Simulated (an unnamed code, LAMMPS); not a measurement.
# Molecular dynamics of aqueous Li+ and Br-, 4.3 mol of salt per kg of water at 280 K (202 atoms), part 2 of 3

Aim: follow aqueous Li+ and Br-, 4.3 mol of salt per kg of water at 280 K (202 atoms) for a short time with forces from DFT, then look at structure and electrons in the last frame.

unnamed code; Kohn-Sham DFT, PBE+D4, PAW (set soft_2), plane waves.

The cell: 64 O, 128 H, 5 Li and 5 Br. The network of contacts between molecules at the start is that of the classical potential that made the cell. The density was typed from a rule of thumb and may lie off the real one at this temperature. Only the Γ point is sampled, in a cell whose shortest periodic width is 13 Å.

So far. Step 3 (Single point at the start): Neighbours are counted within 1.21 Å (H-O), 2.33 Å (O-Li), 2.98 Å (Br-Li).

## Step 4: Dynamics at 280 K

A Nosé–Hoover thermostat steers the temperature while disturbing the dynamics little. The time step is 0.5 fs, short enough for the stretching of bonds to hydrogen.

Input file input.yaml:

```yaml
crystal:
  lattice:
    - [12.84699, 0.0, 0.0]
    - [0.0, 12.84699, 0.0]
    - [0.0, 0.0, 12.84699]
  atoms:
    [... the 202 atom lines of step 3 ...]
kpoints:
  mp_grid: { grid: [1, 1, 1] }
hamiltonian:
  xc: pbe
  dispersion: d4
scf:
  occupations: { method: fixed }
output:
  forces: true
md:
  timestep: 0.5
  n_steps: 160
  ensemble: nvt_nose_hoover
  temperature: 280
  initial_velocities: maxwell_boltzmann
  seed: 9545
```

The run is started by

```console
dft run input.yaml --threads 4 --pin off --max-ram 8192MiB --backend cpu --events-out ev --progress --plain --runs-dir out
```

Numbers of over 12 decimals in the logs are rounded to 6 here.

Output:

```text
Warning: md: disabling space-group detection — thermal motion breaks the input geometry's symmetry, so no spatial operation reduces the k-mesh or symmetrises the density; time reversal is kept, so that k and −k are solved as one point where they differ and the mesh holds both, and exact exchange and, on two spinor components, a DFT+U term hold to it where the run has them: [...]
[...]
Crystal: 202 atoms, lattice volume = 2120.333 Å³
Basis set: ecut = 420 eV, 41395 PW (Γ), exchange–correlation on 180×180×180 points (8 copies of the dense FFT grid, shifted against one another)
Bands: 483, of which v1, the nominal top of the filled ones, is band 281 counted from 1 (280 counted from 0)
Symmetry: 1 space group operations
k-points: 1
[...]
SCF iter   1: F=—  HF=-53338.019493 eV  |F-HF|=—  |Δ(HF+E_count)|=         —  Δρ=3.09e-3  dr2=2.80e-1  ethr=1.77e-3  ⟨swp⟩=5.0  Hψ=1549  notcnv=0  defer=199
[...]
SCF iter   9: F=-53337.835815 eV  HF=-53337.835815 eV  |F-HF|=4.15e-9  |Δ(HF+E_count)|=   6.93e-9  Δρ=9.41e-7  dr2=1.54e-8  ethr=1.78e-11  ⟨swp⟩=4.0  Hψ=1129  notcnv=0
SCF 1 converged in 9 iterations: F = -53337.835815 eV  dr2 = 1.54e-8
[...]
md step     0: t =     0.00 fs  T =   280.0 K  F+E_penalty+E_count = -53337.83581483 eV  E_kin = 7.274753 eV  conserved = -53330.56106209 eV  (9 SCF iters)
[... from here on, the SCF cycles and remarks between the steps are left out ...]
md step     1: t =     0.50 fs  T =   276.3 K  F+E_penalty+E_count = -53337.73679851 eV  E_kin = 7.178037 eV  conserved = -53330.55876193 eV  (8 SCF iters, 3 dispersion substeps)
md step     2: t =     1.00 fs  T =   271.8 K  F+E_penalty+E_count = -53337.61904834 eV  E_kin = 7.062575 eV  conserved = -53330.55647913 eV  (8 SCF iters, 3 dispersion substeps)
md step     3: t =     1.50 fs  T =   268.2 K  F+E_penalty+E_count = -53337.52252748 eV  E_kin = 6.969154 eV  conserved = -53330.55339503 eV  (8 SCF iters, 3 dispersion substeps)
md step     4: t =     2.00 fs  T =   267.4 K  F+E_penalty+E_count = -53337.49858827 eV  E_kin = 6.948677 eV  conserved = -53330.54996189 eV  (8 SCF iters, 3 dispersion substeps)
md step     5: t =     2.50 fs  T =   271.4 K  F+E_penalty+E_count = -53337.60042540 eV  E_kin = 7.051819 eV  conserved = -53330.54870210 eV  (5 SCF iters, 3 dispersion substeps)
md step     6: t =     3.00 fs  T =   280.7 K  F+E_penalty+E_count = -53337.84577535 eV  E_kin = 7.293828 eV  conserved = -53330.55209858 eV  (4 SCF iters, 3 dispersion substeps)
md step     7: t =     3.50 fs  T =   293.4 K  F+E_penalty+E_count = -53338.18214056 eV  E_kin = 7.622689 eV  conserved = -53330.55965985 eV  (4 SCF iters, 3 dispersion substeps)
md step     8: t =     4.00 fs  T =   305.1 K  F+E_penalty+E_count = -53338.49518554 eV  E_kin = 7.927674 eV  conserved = -53330.56775989 eV  (4 SCF iters, 5 dispersion substeps)
md step     9: t =     4.50 fs  T =   311.4 K  F+E_penalty+E_count = -53338.66284559 eV  E_kin = 8.090851 eV  conserved = -53330.57224982 eV  (4 SCF iters, 5 dispersion substeps)
md step    10: t =     5.00 fs  T =   309.7 K  F+E_penalty+E_count = -53338.61798709 eV  E_kin = 8.047196 eV  conserved = -53330.57100932 eV  (8 SCF iters, 5 dispersion substeps)
md step    11: t =     5.50 fs  T =   300.9 K  F+E_penalty+E_count = -53338.38117120 eV  E_kin = 7.816500 eV  conserved = -53330.56481231 eV  (5 SCF iters, 5 dispersion substeps)
md step    12: t =     6.00 fs  T =   288.4 K  F+E_penalty+E_count = -53338.04888648 eV  E_kin = 7.492186 eV  conserved = -53330.55673957 eV  (4 SCF iters, 5 dispersion substeps)
md step    13: t =     6.50 fs  T =   276.9 K  F+E_penalty+E_count = -53337.74599388 eV  E_kin = 7.195254 eV  conserved = -53330.55066943 eV  (4 SCF iters, 5 dispersion substeps)
md step    14: t =     7.00 fs  T =   270.1 K  F+E_penalty+E_count = -53337.56617515 eV  E_kin = 7.016785 eV  conserved = -53330.54921714 eV  (4 SCF iters, 5 dispersion substeps)
md step    15: t =     7.50 fs  T =   268.6 K  F+E_penalty+E_count = -53337.53219316 eV  E_kin = 6.979851 eV  conserved = -53330.55207916 eV  (4 SCF iters, 5 dispersion substeps)
md step    16: t =     8.00 fs  T =   271.1 K  F+E_penalty+E_count = -53337.60011167 eV  E_kin = 7.043354 eV  conserved = -53330.55641898 eV  (4 SCF iters, 5 dispersion substeps)
md step    17: t =     8.50 fs  T =   274.8 K  F+E_penalty+E_count = -53337.70075907 eV  E_kin = 7.140937 eV  conserved = -53330.55941665 eV  (4 SCF iters, 5 dispersion substeps)
md step    18: t =     9.00 fs  T =   277.9 K  F+E_penalty+E_count = -53337.78223487 eV  E_kin = 7.221416 eV  conserved = -53330.56035331 eV  (4 SCF iters, 5 dispersion substeps)
md step    19: t =     9.50 fs  T =   279.5 K  F+E_penalty+E_count = -53337.82324286 eV  E_kin = 7.262424 eV  conserved = -53330.56029534 eV  (4 SCF iters, 5 dispersion substeps)
md step    20: t =    10.00 fs  T =   279.4 K  F+E_penalty+E_count = -53337.82016823 eV  E_kin = 7.259290 eV  conserved = -53330.56029768 eV  (8 SCF iters, 5 dispersion substeps)
md step    21: t =    10.50 fs  T =   277.6 K  F+E_penalty+E_count = -53337.77314520 eV  E_kin = 7.212460 eV  conserved = -53330.56004892 eV  (4 SCF iters, 5 dispersion substeps)
md step    22: t =    11.00 fs  T =   274.5 K  F+E_penalty+E_count = -53337.69041378 eV  E_kin = 7.131554 eV  conserved = -53330.55817095 eV  (4 SCF iters, 5 dispersion substeps)
md step    23: t =    11.50 fs  T =   271.4 K  F+E_penalty+E_count = -53337.60637363 eV  E_kin = 7.051570 eV  conserved = -53330.55407058 eV  (4 SCF iters, 5 dispersion substeps)
md step    24: t =    12.00 fs  T =   270.8 K  F+E_penalty+E_count = -53337.58692058 eV  E_kin = 7.036458 eV  conserved = -53330.54969519 eV  (4 SCF iters, 5 dispersion substeps)
[...]
md step   153: t =    76.50 fs  T =   270.8 K  F+E_penalty+E_count = -53337.72611474 eV  E_kin = 7.036336 eV  conserved = -53330.55317484 eV  (4 SCF iters, 5 dispersion substeps)
md step   154: t =    77.00 fs  T =   268.5 K  F+E_penalty+E_count = -53337.66489409 eV  E_kin = 6.975186 eV  conserved = -53330.55105032 eV  (4 SCF iters, 5 dispersion substeps)
md step   155: t =    77.50 fs  T =   270.5 K  F+E_penalty+E_count = -53337.71953005 eV  E_kin = 7.027285 eV  conserved = -53330.55154126 eV  (4 SCF iters, 5 dispersion substeps)
md step   156: t =    78.00 fs  T =   276.5 K  F+E_penalty+E_count = -53337.88186552 eV  E_kin = 7.184523 eV  conserved = -53330.55456574 eV  (4 SCF iters, 5 dispersion substeps)
md step   157: t =    78.50 fs  T =   284.9 K  F+E_penalty+E_count = -53338.10487489 eV  E_kin = 7.400960 eV  conserved = -53330.55900582 eV  (4 SCF iters, 5 dispersion substeps)
md step   158: t =    79.00 fs  T =   292.9 K  F+E_penalty+E_count = -53338.32013893 eV  E_kin = 7.609827 eV  conserved = -53330.56319190 eV  (4 SCF iters, 5 dispersion substeps)
md step   159: t =    79.50 fs  T =   298.3 K  F+E_penalty+E_count = -53338.46422108 eV  E_kin = 7.749432 eV  conserved = -53330.56538160 eV  (4 SCF iters, 5 dispersion substeps)
md step   160: t =    80.00 fs  T =   299.8 K  F+E_penalty+E_count = -53338.50562792 eV  E_kin = 7.789460 eV  conserved = -53330.56441067 eV  (8 SCF iters, 5 dispersion substeps)
SCF converged after 8 iterations
Free energy (F): -53338.505628 eV
[...]
Internal energy: -53338.505628 eV  (E = F + TS)
E sigma→0 (E₀):  -53338.505628 eV
Fermi energy:    -1.704288 eV
[...]
--- Forces (eV/Å), atoms counted from 1 ---
  atom   1  O      1.71142997    -1.67701194     0.07804907
  atom   2  H     -0.22662912     0.08413038     0.03526068
  atom   3  H     -1.42033650     1.61407557    -0.21540841
  atom   4  O      0.61529928     0.13178823    -0.05423769
  atom   5  H     -1.52317550     0.24223688     0.03001080
  atom   6  H      1.06802242    -0.60497869     0.04527032
  atom   7  O      0.00680916     0.96782325     1.19561206
  atom   8  H     -0.11723003    -0.27773578    -1.51738419
  atom   9  H      0.39909411    -0.43160295     0.12623270
  atom  10  O     -1.42731051    -0.55626852     1.29015841
  atom  11  H      0.47677964    -0.09087083     0.02269698
  atom  12  H      0.65931084     0.48832657    -0.98669800
  atom  13  O      0.02923033    -0.46362177     0.27918963
  atom  14  H     -0.40111425     0.34557138     0.20752519
[...]
atom 201  Br     0.24931330    -0.09573262    -0.31697576
  atom 202  Br     0.14292248    -0.10536697    -0.27769266
  max |Σ_I F_I| component: 5.98e-5 eV/Å
--- MD trajectory: 160 steps, t = 0.0 → 80.0 fs ---
  final state: T = 299.8 K   F+E_penalty+E_count = -53338.50562792 eV   E_kin = 7.789460 eV
  conserved energy: peak-to-peak 2.355e-2 eV (1.166e-4 eV/atom) over 80.0 fs
```

Wall time 51 min (4 threads of Arm Neoverse V1, shared host); peak memory 2.7 GiB.

The program notes that the dispersion model switches parameters near this geometry and it switched symmetry off.

Rows from the run:

```
time (fs)  T (K)  potential (meV/atom)  conserved (meV/atom)
      0.0    280                   0.0                  0.00
      5.5    301                  -2.7                 -0.02
     10.5    278                   0.3                  0.01
     16.0    292                  -1.6                  0.02
     21.5    274                   0.8                  0.05
     26.5    285                  -0.7                  0.03
     32.0    289                  -1.1                  0.03
     37.5    293                  -1.8                  0.04
     42.5    302                  -3.0                  0.01
     48.0    269                   1.3                  0.03
     53.5    283                  -0.6                  0.02
     58.5    289                  -1.5                  0.02
     64.0    310                  -4.2                 -0.01
     69.5    291                  -2.0                 -0.01
     74.5    292                  -2.2                 -0.01
     80.0    300                  -3.3                 -0.02
```

Mean square displacement from the first frame to the last: O 0.18 Å², H 0.27 Å², Li 0.18 Å², Br 0.034 Å².

The mean square displacement by time lag:

```
time lag (fs)  Br (Å²)   H (Å²)  Li (Å²)   O (Å²)
          0.5   2.0e-6   1.8e-4   2.4e-5   1.2e-5
          3.5   9.8e-5  0.00762  0.00117   6.0e-4
          5.0   2.0e-4   0.0140  0.00234  0.00120
          8.5   5.4e-4   0.0318  0.00642  0.00339
         12.0  0.00106   0.0548   0.0120  0.00664
         15.0  0.00161   0.0755   0.0176   0.0102
         16.5  0.00192   0.0849   0.0206   0.0122
         20.0  0.00273    0.107   0.0277   0.0177
         23.5  0.00367    0.130   0.0348   0.0240
         25.0  0.00410    0.138   0.0378   0.0269
         28.0  0.00503    0.151   0.0436   0.0333
         31.5  0.00622    0.162   0.0502   0.0413
         35.0  0.00752    0.168   0.0564   0.0499
         36.5  0.00812    0.168   0.0589   0.0538
         40.0  0.00961    0.169   0.0647   0.0632
```

The drift taken off is the plain mean over atoms, not the centre of mass, so with hydrogen in the cell the heavy atoms' values at short lags are too large.

Over the second half of 80 fs the temperature averages 289 K with swings of 12 K r.m.s. The conserved energy stays within 0.12 meV/atom, peak to peak. From first frame to last H has the largest mean square displacement, 0.27 Å² at the end; the farthest move is 1.38 Å. The run spans 0.08 ps, too short for its means to be equilibrium values.

## Step 5: Distances and neighbours late in the run

The g(r) is a mean over the second half; what follows it is taken at the last frame.

Bonds before and after, by the cutoffs listed below:

```
 pair  bonds before  bonds after  mean before (Å)  mean after (Å)  spread before (Å)  spread after (Å)
  H-O           128          128            1.000           0.984              0.000             0.023
 O-Li            19           19            2.033           1.995              0.129             0.122
Br-Li             2            2            2.509           2.770              0.056             0.014
```

Density 1.24 g/cm³, 10.50 Å³ an atom.

Mean of 15 frames. Pair distribution functions g(r), in bins of 0.2 Å:

```
r (Å)  total   H-H   H-O  H-Br  H-Li   O-O  O-Br
 0.90   3.90  0.00  9.70  0.00  0.00  0.00  0.00
 1.10   1.54  0.00  3.84  0.00  0.00  0.00  0.00
 1.30   0.00  0.00  0.00  0.00  0.00  0.00  0.00
 1.50   0.80  1.86  0.14  0.00  0.00  0.00  0.00
 1.70   0.82  0.83  1.20  0.00  0.00  0.00  0.00
 1.90   0.60  0.18  0.97  0.00  0.05  0.00  0.00
 2.10   0.50  0.78  0.33  0.52  0.04  0.00  0.00
 2.30   0.74  1.43  0.13  2.88  0.48  0.00  0.00
 2.50   0.72  1.11  0.17  2.42  3.33  0.31  0.00
 2.70   0.82  0.77  0.25  0.93  3.29  2.70  0.00
 2.90   0.79  0.71  0.75  0.17  0.86  1.71  0.00
 3.10   1.05  0.74  1.50  0.04  0.19  1.17  1.28
 3.30   1.19  0.89  1.67  0.38  0.09  0.84  3.47
 3.50   1.10  1.06  1.30  0.54  0.18  0.83  2.25
 3.70   1.16  1.23  1.17  1.78  0.49  1.08  0.61
 3.90   1.14  1.26  1.12  1.46  0.95  0.70  0.42
 4.10   1.11  1.15  1.08  0.90  1.23  1.18  0.53
 4.30   1.08  1.09  1.04  1.02  1.01  1.24  0.88
 4.50   1.02  1.04  0.94  1.01  1.03  1.21  1.38
 4.70   0.95  0.93  0.88  1.08  1.31  1.12  1.08
 4.90   0.98  0.97  0.94  1.05  1.59  1.01  1.14
 5.10   1.02  0.98  1.01  0.98  1.45  0.99  1.74
 5.30   0.92  0.92  0.93  1.08  0.85  0.78  1.27
 5.50   0.93  0.93  0.94  1.10  0.89  0.76  0.67
 5.70   0.93  0.93  0.96  1.09  0.81  0.85  0.85
 5.90   0.95  0.96  1.00  0.98  0.90  0.79  0.77
 6.10   0.98  0.97  0.99  0.89  0.76  1.05  1.31
 6.30   1.01  1.04  0.99  1.02  1.00  1.02  1.10
```

Bonds by pair of elements; cutoffs follow the first minimum of g(r), held within bounds set by covalent radii, and pairs that aren't listed don't count as bonded:

```
pair A-B  cutoff (Å)  bonds  mean length (Å)  spread (Å)  shortest (Å)  B about A  A about B
     H-O        1.21    128            0.984       0.023         0.935          1          2
    O-Li        2.58     19             2.00       0.122          1.85      0.297        3.8
   Br-Li        3.23      2             2.77       0.014          2.76        0.4        0.4
```

How many atoms have how many bonded neighbours:

```
element  mean  0    1   2   3  4  5
     Br   0.4  3    2   0   0  0  0
      H     1  0  128   0   0  0  0
     Li   4.2  0    0   0   0  4  1
      O  2.30  0    0  46  17  1  0
```

Bond angles, per cent of each kind in bins of 5°:

```
angle (°)  H-O-H  H-O-Li  O-Li-O
    75–80    0.0     2.6     0.0
    80–85    0.0     0.0     3.5
    85–90    0.0     2.6    13.8
    90–95    0.0     0.0    10.3
   95–100    1.6     5.3    13.8
  100–105   20.3     5.3     0.0
  105–110   46.9     2.6    17.2
  110–115   25.0     7.9    13.8
  115–120    4.7    21.1    10.3
  120–125    1.6    26.3     6.9
  125–130    0.0    13.2     3.5
  130–135    0.0     7.9     0.0
  135–140    0.0     5.3     0.0
  140–145    0.0     0.0     3.5
  145–150    0.0     0.0     0.0
  150–155    0.0     0.0     0.0
  155–160    0.0     0.0     0.0
  160–165    0.0     0.0     0.0
  165–170    0.0     0.0     0.0
  170–175    0.0     0.0     3.5
```

Bond angles (no mean is given where the spread exceeds 20°):

```
   angle  count  mean (°)  spread (°)
   H-O-H     64       108         4.4
  H-O-Li     38       118        12.5
  O-Li-O     29       108        18.2
 Br-Li-O      4       110        11.8
Br-Li-Br      1       111           0
```

Hydrogen bonds between water molecules (O–O under 3.5 Å, H–O···O angle under 30°):

```
hydrogen bonds to other water  molecules
                            0          2
                            1          4
                            2         12
                            3         24
                            4         20
                            5          2
```

First shells of the ions:

```
ion  count                 shell  mean number
 Li      5  water O within 2.7 A          3.8
```

Bond length by coordination (bonds to H left out):

```
element  coordination  atoms  mean bond length (Å)
     Br             1      2                  2.77
     Li             4      4                  2.06
     Li             5      1                   2.1
      O             3     17                  1.97
      O             4      1                  2.17
```

Counting bonds as in the table, 60 % of Br atoms have 0, all H atoms have 1, 80 % of Li atoms have 4 and 72 % of O atoms have 2 bonded neighbours. The H-O-H angle averages 108° with a spread of 4°. The 64 water molecules hold 2.97 hydrogen bonds each to other water on average, with a mean O–O distance of 2.83 Å. Ion shells in this frame: Li 3.8 (water O within 2.7 Å).

[end of part 2 of 3]

[Logs are printed without paths, hosts, clocks, repeated set-up lines and the standing remarks that a program may print on its own settings, such as how far it seeks lower states.]

[Hosts, paths, dates, database ids (printed as entryN), source tags and the programs' standing remarks are cut or masked in the printed files.]
